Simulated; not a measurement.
Records of electronic-structure calculations.

**How much does Mn in Mo(100), 2x2 scatter?**

The cell holds 72 atoms: 71 Mo and 1 Mn. Cell: a = 6.294 Å, b = 6.294 Å, c = 28.323 Å, α = 90.0°, β = 90.0°, γ = 90.0°. It derives from Mo. Regions: lead, 40 atoms (40 Mo); scattering region, 32 atoms (31 Mo and 1 Mn). The structure is stacked along c, and the current runs across the ab planes.

```
method                                                          : plane-wave DFT, PBE, PAW files, collinear spin; ballistic transport by layer matching (Landauer), zero bias; PAW set soft_1 (and 1 further level or step)
program                                                         : unnamed code
settings of one run                                             : cutoff 420 eV, 4×4×1 k-mesh, Fermi-Dirac occupations, smearing width 0.1 eV, face Mo(100), defect Mn, site substitutional, lateral cell 2x2, PAW set soft 1, starting moments on Mn, summing to 3.5 μB
cost                                                            : 1 run, 12 min in all on 4 threads of Intel Xeon Platinum 8559C (Emerald Rapids), shared host (the runs of this entry)
notes                                                           : The run is spin-polarised, with a total moment of 1.77 μB a cell (absolute 3.65). The program’s warnings: slots ram shed. One magnetic start was tried, and the two spins conduct in parallel without mixing.
share of channels that pass, rigid                              : 0.854
area resistance, rigid                                          : 0.0754 fΩ m²
resistivity per at.% from the area resistance, times 3/4, rigid : 1.44 µΩ cm
```

The plane of defects adds 0.075 fΩ m². Scaled to one atomic per cent that is 1.9 µΩ cm as it stands and 1.4 with the factor 3/4 for isotropic scattering on a spherical Fermi surface. These are rough estimates of the dilute value, not bounds. One Mn in each 2x2 cell reflects 15 % of the lead's channels.

[Logs are printed without paths, hosts, clocks, repeated set-up lines and the standing remarks that a program may print on its own settings, such as how far it seeks lower states.]

[Hosts, paths, dates, database ids (printed as entryN), source tags and the programs' standing remarks are cut or masked in the printed files.]
